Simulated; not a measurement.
Records of electronic-structure calculations.

## A hypothetical structure for ZnSi3Pt

It takes space group I4mm (No. 107, tetragonal). The conventional cell has a = 3.855 Å, b = 3.855 Å, c = 10.750 Å, α = 90.00°, β = 90.00°, γ = 90.00°. Pt has 5 Si at 2.36 to 2.44 Å and 4 Zn at 2.88 Å nearest. Zn has 4 Pt at 2.88 Å nearest. Nearest to Si lie 2 Pt at 2.44 Å and 6 Si at 2.45 to 2.73 Å. Nearest to Si lie 1 Pt at 2.36 Å and 4 Si at 2.45 Å. Farther neighbours are not listed.

```
Pt Zn Si
1.0
    -1.92729    1.92729    5.37496
     1.92729   -1.92729    5.37496
     1.92729    1.92729   -5.37496
Pt Zn Si
1 1 3
Cartesian
  0.0000 0.0000 6.6793
  0.0000 0.0000 0.3853
  1.9273 0.0000 2.8063
  0.0000 1.9273 2.8063
  0.0000 0.0000 4.3152
```

```yaml
method: DFT, r2SCAN, plane-wave PAW, files of the set soft_1, scalar-relativistic, no spin, cell and ions relaxed at zero pressure; PAW set soft_1 (and 1 further level or step)
program: unnamed code
settings_of_one_run: cutoff 500 eV, 10×10×10 k-mesh, Fermi-Dirac occupations, smearing width 0.05 eV, PAW set soft 1
cost: 2 runs, 2.6 min in all on 4 threads of Arm Neoverse V2, shared host (the runs of this entry)
notes: Bands cross the Fermi level, so it is a metal or semimetal at this level. Spin-orbit coupling is left out, which can matter for elements this heavy. The runs have no spin, and magnetism wasn’t tested.
space_group_relaxed: I4mm
conventional_cell: a = 3.855, b = 3.855, c = 10.750 Å; α = 90.0°, β = 90.0°, γ = 90.0°
volume_per_atom: 15.97 Å³ (guess 13.24)
```

ZnSi3Pt relaxes to I4mm with a = 3.855, b = 3.855 and c = 10.750 Å. The guessed volume was 17 % too small.

[Logs are printed without paths, hosts, clocks, repeated set-up lines and the standing remarks that a program may print on its own settings, such as how far it seeks lower states.]

[Hosts, paths, dates, database ids (printed as entryN), source tags and the programs' standing remarks are cut or masked in the printed files.]
